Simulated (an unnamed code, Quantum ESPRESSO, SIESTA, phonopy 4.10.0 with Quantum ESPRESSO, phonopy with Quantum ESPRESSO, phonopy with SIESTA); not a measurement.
# Be2Al (Fm-3m): what a setting does to phonons from forces

Aim: how the phonons of Be2Al (Fm-3m) from displaced cells move with one setting.

Calculated with Quantum ESPRESSO 7.5; DFT LDA, plane waves, GBRV ultrasoft pseudopotentials (first level).

The structure was built from a prototype and need not be the compound's stable phase.

### Step 1. Starting point

Symmetry: Fm-3m, No. 225, cubic system. The conventional cell has a = 5.202 Å, b = 5.202 Å, c = 5.202 Å, α = 90.00°, β = 90.00°, γ = 90.00°. Nearest to Be lie 4 Al at 2.25 Å. Al has 8 Be at 2.25 Å nearest. Farther neighbours are not listed.

### Step 2. A probe with smearing

A cheap run with smearing and empty bands tells whether the crystal has a gap, which sets the smearing width and the k meshes later on.

This step: DFT LDA, scalar-relativistic, plane waves, PAW; PAW set soft_1 (unnamed code).

Contents of input.yaml:

```yaml
crystal:
  lattice:
    - [0.0, 2.60119, 2.60119]
    - [2.60119, 0.0, 2.60119]
    - [2.60119, 2.60119, 0.0]
  atoms:
    - { symbol: Be, position: [0.25, 0.25, 0.25] }
    - { symbol: Be, position: [0.75, 0.75, 0.75] }
    - { symbol: Al, position: [0.0, 0.0, 0.0] }
kpoints:
  mp_grid: { grid: [6, 6, 6] }
hamiltonian:
  xc: lda
  pseudopotentials: { kind: paw, paw: { folder: soft_1 }, xc_functional: pbe }
scf:
  occupations: { method: gaussian, width: 0.1 }
output:
  forces: true
  stress: true
  eigenvalues: true
```

The run is started by

```bash
$ dft run input.yaml --threads 4 --pin off --max-ram 9216MiB --backend cpu --events-out ev --progress --plain --runs-dir out
```

Numbers of over 12 decimals in the logs are rounded to 6 here.

The log of the run:

```text
Engine: dft, aarch64-unknown-linux-gnu
Pseudopotentials: kind: paw
Pseudopotential: Be, paw, valence charge 2, recommended cutoff 420 eV (normal), soft_1/Be.paw
Pseudopotential: Al, paw, valence charge 3, recommended cutoff 420 eV (normal), soft_1/Al.paw
Functional definition: SPW92
  exchange = slater_x
  correlation = pw_c
Crystal: 3 atoms, lattice volume = 35.200 Å³
Basis set: ecut = 420 eV, 701 PW (Γ)
Bands: 8, of which v1, the nominal top of the filled ones, is band 4 counted from 1 (3 counted from 0)
Symmetry: 48 space group operations
Space group: Fm-3m (ITA 225), of the structure as read, at distance tolerance 3.3e-5 Å
k-points: 16 of 216
Non-local potential: Be, projectors of the file, l = 0: 2, l = 1: 2, l = 2: 1
Non-local potential: Al, projectors of the file, l = 0: 2, l = 1: 2, l = 2: 1
PAW form: soft (Blöchl's): semilocal exchange-correlation on the pseudo side does not see the compensation charge
[...]
E_core_change = 0.116291  (= ΣΔE_core)
  E_smearing   = -0.001409  (= −TS)
  E_closure    = 0.000000  (closes the sum)
  Σ components = -687.427906   (vs F -687.427906, Δ=0.00e0)
--- Forces (eV/Å), atoms counted from 1 ---
  atom   1  Be     0.00000000    -0.00000000    -0.00000000
  atom   2  Be     0.00000000    -0.00000000     0.00000000
  atom   3  Al    -0.00000000     0.00000000     0.00000000
  max |Σ_I F_I| component: 9.25e-18 eV/Å
--- Stress (GPa, compression-positive) ---
       10.308564       0.000000      -0.000000
       -0.000000      10.308564       0.000000
        0.000000      -0.000000      10.308564
  P = ⅓ Tr σ = 10.3086 GPa (103.086 kbar)
--- Band table (eV; the first three rows and the last of 16) ---
  k-point 0: bands = ["-3.8260", "7.5620", "7.5620", "7.5620", "10.2674", "10.2674", "10.2674", "14.6173"]
  k-point 1: bands = ["-3.4398", "5.4052", "7.2729", "7.2729", "10.2804", "10.2804", "11.0779", "13.6594"]
  k-point 2: bands = ["-2.2992", "2.3685", "7.0506", "7.0506", "9.1452", "9.1452", "11.3534", "13.7916"]
  k-point 15: bands = ["0.6058", "1.7899", "2.8713", "2.9476", "9.1041", "11.1640", "12.6404", "15.4764"]
[key lines of the parts left out:]
SCF converged after 5 iterations
Free energy (F): -687.427906 eV
Fermi energy:    6.343196 eV
```

Elapsed: 0.28 s, on 4 threads of Arm Neoverse V1, shared host; peak memory 0.24 GiB; 0.65 s of CPU time.

Numbers from this step:

```yaml
pressure: 10.31 GPa
volume_per_atom: 11.73 Å³
gap_on_the_k_mesh: 0 eV
```

No gap opens on this mesh, so smearing is kept; the start stands at 10 GPa.

### Step 3. The level's own cell, Quantum ESPRESSO LDA

A level has its own equilibrium cell, which is sought here; levels that aren't relaxed below take the first one's cell. Plane waves with GBRV ultrasoft potentials: the basis doesn't move with the atoms and converges with the cutoff.

This step: DFT LDA, plane waves, GBRV ultrasoft pseudopotentials (Quantum ESPRESSO 7.5).

Contents of relax.py:

```python
import os
import numpy as np
from ase.io import read, write
from ase.calculators.espresso import Espresso, EspressoProfile
from ase.constraints import FixSymmetry
from ase.optimize import BFGS
from ase.filters import FrechetCellFilter

def calculator(label):
    return Espresso(profile=EspressoProfile(command='mpirun -n 4 pw.x -nk 4', pseudo_dir=os.path.abspath('pseudo')), directory=label,
                    pseudopotentials={'Be': 'Be.upf', 'Al': 'Al.upf'}, kpts=(14, 14, 14),
                    input_data=dict(ecutwfc=61.0, ecutrho=366.0, occupations='smearing', smearing='fd', degauss=0.00735, conv_thr=1e-10,
                                    mixing_beta=0.7, electron_maxstep=200, tprnfor=True, tstress=True, disk_io='none'))

atoms = read('POSCAR')
atoms.set_constraint(FixSymmetry(atoms, symprec=1e-3))
atoms.calc = calculator('relax')
opt = BFGS(FrechetCellFilter(atoms), trajectory='relax.traj')
if not opt.run(fmax=0.002, steps=80):
    raise RuntimeError('relaxation not converged')
print('cell', atoms.cell.cellpar().round(4), 'volume per atom', round(atoms.get_volume() / len(atoms), 4))
```

Contents of POSCAR:

```
Be Al
 1.0000000000000000
     0.0000000000000000    2.6011899999999999    2.6011899999999999
     2.6011899999999999    0.0000000000000000    2.6011899999999999
     2.6011899999999999    2.6011899999999999    0.0000000000000000
 Be  Al 
   2   1
Direct
  0.2500000000000000  0.2500000000000000  0.2500000000000000
  0.7500000000000000  0.7500000000000000  0.7500000000000000
  0.0000000000000000  0.0000000000000000 -0.0000000000000000
```

The run is started by

```bash
$ python relax.py
```

The log of the run:

```text
[clock times left out]
Step          Energy          fmax
BFGS:    0     -850.261968        0.783476
BFGS:    1     -850.286808        0.696282
BFGS:    2     -850.385121        0.050153
BFGS:    3     -850.385697        0.003635
BFGS:    4     -850.385700        0.000012
cell [ 3.8135  3.8135  3.8135 60.     60.     60.    ] volume per atom 13.0722
```

Step by step:

```csv
step,energy less that of the first step (eV),volume (Å³)
1,0.0000,35.20
2,-0.0248,35.60
3,-0.1232,38.92
4,-0.1237,39.20
5,-0.1237,39.22
```

| conventional cell, symmetrised | before | after | change |
| --- | --- | --- | --- |
| a (Å) | 5.202 | 5.393 | +3.7 % |
| b (Å) | 5.202 | 5.393 | +3.7 % |
| c (Å) | 5.202 | 5.393 | +3.7 % |
| volume (Å³/atom) | 11.73 | 13.07 | +11.4 % |

The relaxed structure:

```
Be Al
1.0
     0.00000    2.69658    2.69658
     2.69658    0.00000    2.69658
     2.69658    2.69658    0.00000
Be Al
2 1
Direct
  0.25000 0.25000 0.25000
  0.75000 0.75000 0.75000
  0.00000 0.00000 0.00000
```

Numbers from this step:

* volume per atom: 13.07 Å³

The cutoff is raised for this step, since the stress converges more slowly than the forces and a low one would shrink the cell.

### Step 4. Forces on displaced atoms, Quantum ESPRESSO LDA (own cell)

At the zone centre all cells move alike, so single atoms of the unit cell are moved, by 0.02 Å along the few directions that symmetry leaves unlike. A plane-wave run of another program serves as the yardstick of the series.

Contents of forces.py:

```python
import os
import numpy as np
from ase.io import read, write
from ase.calculators.espresso import Espresso, EspressoProfile
from glob import glob

def calculator(label):
    return Espresso(profile=EspressoProfile(command='mpirun -n 4 pw.x -nk 4', pseudo_dir=os.path.abspath('pseudo')), directory=label,
                    pseudopotentials={'Be': 'Be.upf', 'Al': 'Al.upf'}, kpts=(14, 14, 14),
                    input_data=dict(ecutwfc=45.0, ecutrho=270.0, occupations='smearing', smearing='fd', degauss=0.00735, conv_thr=1e-10,
                                    mixing_beta=0.7, electron_maxstep=200, tprnfor=True, tstress=False, disk_io='none'))

forces = []
for name in sorted(glob('POSCAR-*')):
    atoms = read(name, format='vasp')
    atoms.calc = calculator(name.replace('POSCAR', 'disp'))
    forces.append(atoms.get_forces())
    print(name, 'energy', round(atoms.get_potential_energy(), 6), 'eV  largest force', round(float(abs(forces[-1]).max()), 5), 'eV/A', flush=True)
np.save('forces.npy', np.array(forces))
```

Contents of POSCAR:

```
Be Al
 1.0000000000000000
     0.0000000000000000    2.6965833000000017    2.6965833000000003
     2.6965832999999999    0.0000000000000000    2.6965833000000003
     2.6965832999999999    2.6965833000000008    0.0000000000000000
 Be  Al 
   2   1
Direct
  0.2500000000000000  0.2500000000000001  0.2500000000000000
  0.7500000000000001  0.7500000000000000  0.7499999999999998
  0.0000000000000000  0.0000000000000000  0.0000000000000000
```

Contents of displace.py:

```python
import phonopy
from phonopy.interface.calculator import read_crystal_structure, write_supercells_with_displacements

cell, info = read_crystal_structure('POSCAR', interface_mode='vasp')
ph = phonopy.Phonopy(cell, supercell_matrix=[1, 1, 1], primitive_matrix='P')
ph.generate_displacements(distance=0.02)
write_supercells_with_displacements('vasp', ph.supercell, ph.supercells_with_displacements)
ph.save('phonopy_disp.yaml')
print(len(ph.supercells_with_displacements), 'displaced supercells of', len(ph.supercell), 'atoms')
```

The run is started by

```bash
$ python displace.py
$ python forces.py
```

The log of the run:

```text
POSCAR-001 energy -850.384321 eV  largest force 0.06792 eV/A
POSCAR-002 energy -850.383128 eV  largest force 0.13587 eV/A
```

The largest force components lie between 0.068 and 0.14 eV/Å. The forces are taken at 45 Ry, well under the cutoff of the relaxation, so they carry a larger basis error.

### Step 5. From forces to phonons, Quantum ESPRESSO LDA (own cell)

Forces over shifts give the constants, symmetry fills in the rest, and the drift of the forces is removed so that the acoustic modes vanish at Γ.

Contents of phonons.py:

```python
import numpy as np
import phonopy

ph = phonopy.load('phonopy_disp.yaml', produce_fc=False, is_nac=False)
f = np.load('forces.npy')
ph.forces = f - f.mean(axis=1, keepdims=True)
ph.produce_force_constants()
ph.symmetrize_force_constants()
ph.run_qpoints([[0, 0, 0]])
print('THz', np.round(ph.qpoints.frequencies[0], 3))
ph.set_irreps([0, 0, 0], degeneracy_tolerance=0.05)
ph.show_irreps()
```

The run is started by

```bash
$ python phonons.py
```

The log of the run:

```text
THz [ 0.     0.     0.     8.302  8.302  8.302 14.74  14.74  14.74 ]

-------------------------------
  Irreducible representations
-------------------------------
q-point: [0. 0. 0.]
Point group: m-3m
Point group at q-point: m-3m

Original rotation matrices:

     1         2         3         4         5         6
 --------  --------  --------  --------  --------  --------
  1  0  0  -1  0  0   1  1  1  -1 -1 -1   0  1  0   0 -1  0
  0  1  0   0 -1  0   0  0 -1   0  0  1   1  0  0  -1  0  0
  0  0  1   0  0 -1  -1  0  0   1  0  0  -1 -1 -1   1  1  1

     7         8         9        10        11        12
 --------  --------  --------  --------  --------  --------
  0  0 -1   0  0  1  -1 -1 -1   1  1  1   0 -1  0   0  1  0
  1  1  1  -1 -1 -1   0  0  1   0  0 -1  -1  0  0   1  0  0
  0 -1  0   0  1  0   0  1  0   0 -1  0   0  0 -1   0  0  1

    13        14        15        16        17        18
 --------  --------  --------  --------  --------  --------
  0  0  1   0  0 -1  -1  0  0   1  0  0   0  0  1   0  0 -1
 -1 -1 -1   1  1  1   0 -1  0   0  1  0   1  0  0  -1  0  0
  1  0  0  -1  0  0   1  1  1  -1 -1 -1   0  1  0   0 -1  0

    19        20        21        22        23        24
 --------  --------  --------  --------  --------  --------
 -1  0  0   1  0  0  -1 -1 -1   1  1  1   0 -1  0   0  1  0
  1  1  1  -1 -1 -1   0  1  0   0 -1  0   0  0 -1   0  0  1
  0  0 -1   0  0  1   1  0  0  -1  0  0   1  1  1  -1 -1 -1

    25        26        27        28        29        30
 --------  --------  --------  --------  --------  --------
  0  1  0   0 -1  0   0  0 -1   0  0  1   1  0  0  -1  0  0
 -1 -1 -1   1  1  1   0 -1  0   0  1  0   0  0  1   0  0 -1
  0  0  1   0  0 -1  -1  0  0   1  0  0  -1 -1 -1   1  1  1

    31        32        33        34        35        36
 --------  --------  --------  --------  --------  --------
  1  1  1  -1 -1 -1   0  1  0   0 -1  0   0  0 -1   0  0  1
[...]
37        38        39        40        41        42
 --------  --------  --------  --------  --------  --------
[...]
43        44        45        46        47        48
 --------  --------  --------  --------  --------  --------
[...]
Transformation matrix:

 0.000  0.500  0.500
 0.500  0.000  0.500
 0.500  0.500  0.000

Rotation matrices after transformation matrix:

     E         i        C4        S4       C4^2       sgh
 --------  --------  --------  --------  --------  --------
[...]
C4        S4       C4^2       sgh       C2        sgd
 --------  --------  --------  --------  --------  --------
[...]
C4^2       sgh       C2        sgd       C3        S6
 --------  --------  --------  --------  --------  --------
[...]
C2        sgd       C3        S6        C4        S4
 --------  --------  --------  --------  --------  --------
[...]
C3        S6        C2        sgd       C3        S6
 --------  --------  --------  --------  --------  --------
[...]
C4        S4        C3        S6        C4        S4
 --------  --------  --------  --------  --------  --------
[...]
0  1  0   0 -1  0   0  0  1   0  0 -1   0  0  1   0  0 -1
  1  0  0  -1  0  0   1  0  0  -1  0  0   0 -1  0   0  1  0

    C3        S6        C2        sgd       C3        S6
 --------  --------  --------  --------  --------  --------
  0 -1  0   0  1  0  -1  0  0   1  0  0   0 -1  0   0  1  0
  0  0  1   0  0 -1   0  0  1   0  0 -1   0  0 -1   0  0  1
 -1  0  0   1  0  0   0  1  0   0 -1  0   1  0  0  -1  0  0

    C2        sgd       C3        S6        C4        S4
 --------  --------  --------  --------  --------  --------
 -1  0  0   1  0  0   0  1  0   0 -1  0   1  0  0  -1  0  0
  0  0 -1   0  0  1   0  0 -1   0  0  1   0  0 -1   0  0  1
  0 -1  0   0  1  0  -1  0  0   1  0  0   0  1  0   0 -1  0

Character table:

  1 (  -0.000): T1u
    ( 3,   0.0) ( 3, 180.0) ( 1,   0.0) ( 1, 180.0) ( 1, 180.0) ( 1,   0.0)
    ( 1,   0.0) ( 1, 180.0) ( 1, 180.0) ( 1,   0.0) ( 1, 180.0) ( 1,   0.0)
    ( 1, 180.0) ( 1,   0.0) ( 1, 180.0) ( 1,   0.0) ( 0,   0.0) ( 0,   0.0)
    ( 1, 180.0) ( 1,   0.0) ( 0,   0.0) ( 0,   0.0) ( 1,   0.0) ( 1, 180.0)
    ( 0,   0.0) ( 0,   0.0) ( 1, 180.0) ( 1,   0.0) ( 0,   0.0) ( 0,   0.0)
    ( 1,   0.0) ( 1, 180.0) ( 0,   0.0) ( 0,   0.0) ( 1,   0.0) ( 1, 180.0)
    ( 0,   0.0) ( 0,   0.0) ( 1, 180.0) ( 1,   0.0) ( 0,   0.0) ( 0,   0.0)
    ( 1, 180.0) ( 1,   0.0) ( 0,   0.0) ( 0,   0.0) ( 1,   0.0) ( 1, 180.0)

  4 (   8.302): T2g
    ( 3,   0.0) ( 3,   0.0) ( 1, 180.0) ( 1, 180.0) ( 1, 180.0) ( 1, 180.0)
    ( 1, 180.0) ( 1, 180.0) ( 1, 180.0) ( 1, 180.0) ( 1,   0.0) ( 1,   0.0)
    ( 1, 180.0) ( 1, 180.0) ( 1,   0.0) ( 1,   0.0) ( 0,   0.0) ( 0,   0.0)
    ( 1,   0.0) ( 1,   0.0) ( 0,   0.0) ( 0,   0.0) ( 1, 180.0) ( 1, 180.0)
    ( 0,   0.0) ( 0,   0.0) ( 1,   0.0) ( 1,   0.0) ( 0,   0.0) ( 0,   0.0)
    ( 1, 180.0) ( 1, 180.0) ( 0,   0.0) ( 0,   0.0) ( 1, 180.0) ( 1, 180.0)
    ( 0,   0.0) ( 0,   0.0) ( 1,   0.0) ( 1,   0.0) ( 0,   0.0) ( 0,   0.0)
    ( 1,   0.0) ( 1,   0.0) ( 0,   0.0) ( 0,   0.0) ( 1, 180.0) ( 1, 180.0)

  7 (  14.740): T1u
    ( 3,   0.0) ( 3, 180.0) ( 1,   0.0) ( 1, 180.0) ( 1, 180.0) ( 1,   0.0)
    ( 1,   0.0) ( 1, 180.0) ( 1, 180.0) ( 1,   0.0) ( 1, 180.0) ( 1,   0.0)
    ( 1, 180.0) ( 1,   0.0) ( 1, 180.0) ( 1,   0.0) ( 0,   0.0) ( 0,   0.0)
    ( 1, 180.0) ( 1,   0.0) ( 0,   0.0) ( 0,   0.0) ( 1,   0.0) ( 1, 180.0)
    ( 0,   0.0) ( 0,   0.0) ( 1, 180.0) ( 1,   0.0) ( 0,   0.0) ( 0,   0.0)
    ( 1,   0.0) ( 1, 180.0) ( 0,   0.0) ( 0,   0.0) ( 1,   0.0) ( 1, 180.0)
    ( 0,   0.0) ( 0,   0.0) ( 1, 180.0) ( 1,   0.0) ( 0,   0.0) ( 0,   0.0)
    ( 1, 180.0) ( 1,   0.0) ( 0,   0.0) ( 0,   0.0) ( 1,   0.0) ( 1, 180.0)
```

Numbers from this step:

```yaml
highest_optical_zone_centre_mode_no_lo_to_term: 491.7 cm⁻¹
lowest_optical_zone_centre_mode: 276.9 cm⁻¹
```

No LO-TO term; unit eigenvectors of the mass-weighted matrix. Modes at Γ, with each element's share of the kinetic energy:

```
mode  frequency (cm⁻¹)  symmetry  Be %  Al %
   1               0.0       T1u    40    60
   2               0.0       T1u    40    60
   3               0.0       T1u    40    60
   4             276.9       T2g   100     0
   5             276.9       T2g   100     0
   6             276.9       T2g   100     0
   7             491.7       T1u    60    40
   8             491.7       T1u    60    40
   9             491.7       T1u    60    40
```

Displacements in mode 5 (276.9 cm⁻¹), the largest set to 1:
```
Be1  0.00  0.27 -1.00
Be2  0.00 -0.27  1.00
Al3  0.00  0.00  0.00
```

Displacements in mode 7 (491.7 cm⁻¹), the largest set to 1:
```
Be1  0.00 -0.18 -1.00
Be2  0.00 -0.18 -1.00
Al3  0.00  0.12  0.67
```

The lowest optical mode at Γ lies at 277 cm⁻¹.

### Step 6. Forces on displaced atoms, cutoff 600 Ry

The cutoff sets the plane-wave basis or, with atomic orbitals, the real-space grid on which the energy ripples as atoms move; second derivatives magnify both errors, so it is scanned. Strictly confined atomic orbitals (DZP) keep the basis small; forces then carry an error of the basis and a ripple from the real-space grid.

This step: DFT LDA, numerical atomic orbitals (DZP), PseudoDojo norm-conserving pseudopotentials converted to PSML (SIESTA 5.4.2).

Contents of forces.py:

```python
import os
import numpy as np
from ase.io import read, write
from ase.units import Rydberg
from ase.calculators.siesta import Siesta
from ase.calculators.siesta.parameters import Species
from glob import glob

def calculator(label):
    return Siesta(label='siesta', directory=label, command='mpirun -n 4 siesta < PREFIX.fdf > PREFIX.out', xc='PW92', basis_set='DZP',
                  energy_shift=0.02 * Rydberg, mesh_cutoff=600 * Rydberg, spin='non-polarized', pseudo_path=os.path.abspath('pseudo'), symlink_pseudos=True,
                  species=[Species(symbol=e, basis_set='DZP', pseudopotential=e + '.psml') for e in ['Be', 'Al']],
                  fdf_arguments={'kgrid.MonkhorstPack': ['14 0 0 0.0', '0 14 0 0.0', '0 0 14 0.0'], 'SCF.DM.Tolerance': 1e-6, 'MaxSCFIterations': 200, 'SCF.MustConverge': True,
                                 'ElectronicTemperature': '0.1 eV', 'SCF.Mixer.Weight': 0.2, 'SCF.Mixer.History': 8, 'Diag.ParallelOverK': True, 'PAO.Polarization.NonPerturbative': True})

forces = []
for name in sorted(glob('POSCAR-*')):
    atoms = read(name, format='vasp')
    atoms.calc = calculator(name.replace('POSCAR', 'disp'))
    forces.append(atoms.get_forces())
    print(name, 'energy', round(atoms.get_potential_energy(), 6), 'eV  largest force', round(float(abs(forces[-1]).max()), 5), 'eV/A', flush=True)
np.save('forces.npy', np.array(forces))
```

POSCAR is that of step 4.

displace.py is that of step 4.

The run is started by

```bash
$ python displace.py
$ python forces.py
```

The log of the run:

```text
POSCAR-001 energy -813.40593 eV  largest force 0.06788 eV/A
POSCAR-002 energy -813.404742 eV  largest force 0.13615 eV/A
```

The largest force components lie between 0.068 and 0.14 eV/Å.

(Part 1 of 3 ends here.)

[Host names and launcher messages were left out of these logs when they were recorded.]

[Logs are printed without paths, hosts, clocks, repeated set-up lines and the standing remarks that a program may print on its own settings, such as how far it seeks lower states.]

[Hosts, paths, dates, database ids (printed as entryN), source tags and the programs' standing remarks are cut or masked in the printed files.]
